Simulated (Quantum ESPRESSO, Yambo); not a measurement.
An input for Yambo 5.3.0 (BiSCl (2H monolayer (Janus))):

```
HF_and_locXC
gw0
dyson
ppa
em1d
rim_cut
rim_w
RandQpts= 3000000
RandGvec= 100 RL
CUTGeo= "slab z"
RandGvecW= 9 RL
EXXRLvcs= 76 Ry
VXCRLvcs= 304 Ry
Chimod= "HARTREE"
% BndsRnXp
 1 | 83 |
%
NGsBlkXp= 5.5 Ry
% LongDrXp
 1 | 1 | 0 |
%
% GbndRnge
 1 | 83 |
%
DysSolver= "n"
ExtendOut
PPAPntXp= 27.21138 eV
% QPkrange
 6 | 6 | 17 | 20 |
 5 | 5 | 17 | 20 |
 3 | 3 | 17 | 20 |
 1 | 1 | 17 | 20 |
%
```

```sh
OMP_NUM_THREADS=1 mpirun -n 4 yambo -F gw1.in -J gw1 -C gw1 > gw1.log
```

The stored states that it reads are on a 9×9×1 mesh. The cell holds 3 atoms: 1 Bi, 1 S and 1 Cl. Cell: a = 3.927 Å, b = 3.927 Å, c = 15.000 Å, α = 90.0°, β = 90.0°, γ = 120.0°. Vacuum lies along c.

Q: Estimate wall time and host memory on 4 MPI ranks of Arm Neoverse V2, shared host.

It took 7.1 min; on shared hardware allow 3.6 min to 14 min. Peak host memory was 3.8 GiB.

The screening grows as filled bands × empty bands × pairs of k points, times the square of the screening basis for the matrix.

[Paths, hosts, dates, memory and timing lines, banners, echoed tables and standing remarks are left out of the program output.]

[Logs are printed without paths, hosts, clocks, repeated set-up lines and the standing remarks that a program may print on its own settings, such as how far it seeks lower states.]

[Runs of the session that timed out or met a known fault of the program may be left out.]

[Hosts, paths, dates, database ids (printed as entryN), source tags and the programs' standing remarks are cut or masked in the printed files.]

[This study's Quantum ESPRESSO runs used version 7.5.]
